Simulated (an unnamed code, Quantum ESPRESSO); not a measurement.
**PbS (001), rock salt: a film clamped to its substrate**

A thin film takes the in-plane lattice of its substrate and is free along the normal. How do the free axis and the stress follow the misfit? The strained cell has c along the film normal; unstrained it is a = 4.1699 Å, b = 4.1699 Å, c = 5.8972 Å, α = 90.00°, β = 90.00°, γ = 90.00°, with 4 atoms.

Calculated with Quantum ESPRESSO 7.5, PBEsol, GBRV 1.5 ultrasoft potentials, cutoff 680 eV, Fermi–Dirac smearing 0.02 eV, k-mesh 7×7×5, no spin polarisation, no spin-orbit coupling.

Relaxed positions at 0 %:

```
atom       x       y       z
  Pb  0.0000  0.0000  0.0000
  Pb  0.5000  0.5000  0.5000
   S  0.0000  0.0000  0.5000
   S  0.5000  0.5000  0.0000
```

| ε∥ (%) | a (Å) | c (Å) | ε⊥ (%) | σ (GPa, tension positive) |
| --- | --- | --- | --- | --- |
| −3 | 4.0448 | 5.9335 | 0.617 | −5.87 |
| −2 | 4.0865 | 5.9201 | 0.390 | −3.67 |
| −1 | 4.1282 | 5.9068 | 0.163 | −1.73 |
| 0 | 4.1699 | 5.8937 | −0.059 | −0.02 |
| 1 | 4.2116 | 5.8800 | −0.290 | 1.48 |
| 3 | 4.2950 | 5.8538 | −0.736 | 3.92 |

**Question.** A film of this kind shows the reflection with d = c/6 at 2θ = 103.968° (Cu Kα1, λ = 1.5406 Å). What are its in-plane strain and stress?

Least squares with y = y0 + y1 ε + y2 ε² (ε in %) gives ε⊥ = −0.062 + (−0.2256) ε + (0.0003) ε² and σ = −0.01 + (1.627) ε + (−0.106) ε² GPa. The linear terms put the ratio of free to applied strain at −0.226 and the biaxial modulus at 163 GPa.

Bragg's law gives c = 6λ/(2 sin θ) = 5.8664 Å, so ε⊥ = −0.521 %. Solving the quadratic for the root near zero gives ε∥ = 2.04 % and σ = 2.86 GPa. The run was made at +2 % and its stress is 2.79 GPa.

For a cubic crystal strained in (001), ε⊥/ε∥ = −R with R = 2C12/C11, the modulus is C11 + C12 − 2C12²/C11 = C11(1 + R/2 − R²/2), so C11 = 150 GPa and C12 = 17 GPa.

The negative ε² term means that the crystal stiffens in compression and softens in tension.

The same fit over all rows at other levels or in other programs gives the strain ratio = −0.227 with PBEsol (unnamed code).

Wall times in the study that this comes from, which may hold more runs than are used here (PBEsol, PbS), on shared hosts:

| program | run | atoms | k-mesh | cutoff | hardware | runs | wall time |
| --- | --- | --- | --- | --- | --- | --- | --- |
| unnamed code | cell relaxation | 2 | 8×8×8 | 600 eV | 8 threads of Arm Neoverse V2 | 1 | 2.3 s |
| unnamed code | cell relaxation and bands | 4 | 7×7×5 | 600 eV | 8 threads of Arm Neoverse V2 | 7 | 4.5 to 5.6 s each |

[Logs are printed without paths, hosts, clocks, repeated set-up lines and the standing remarks that a program may print on its own settings, such as how far it seeks lower states.]
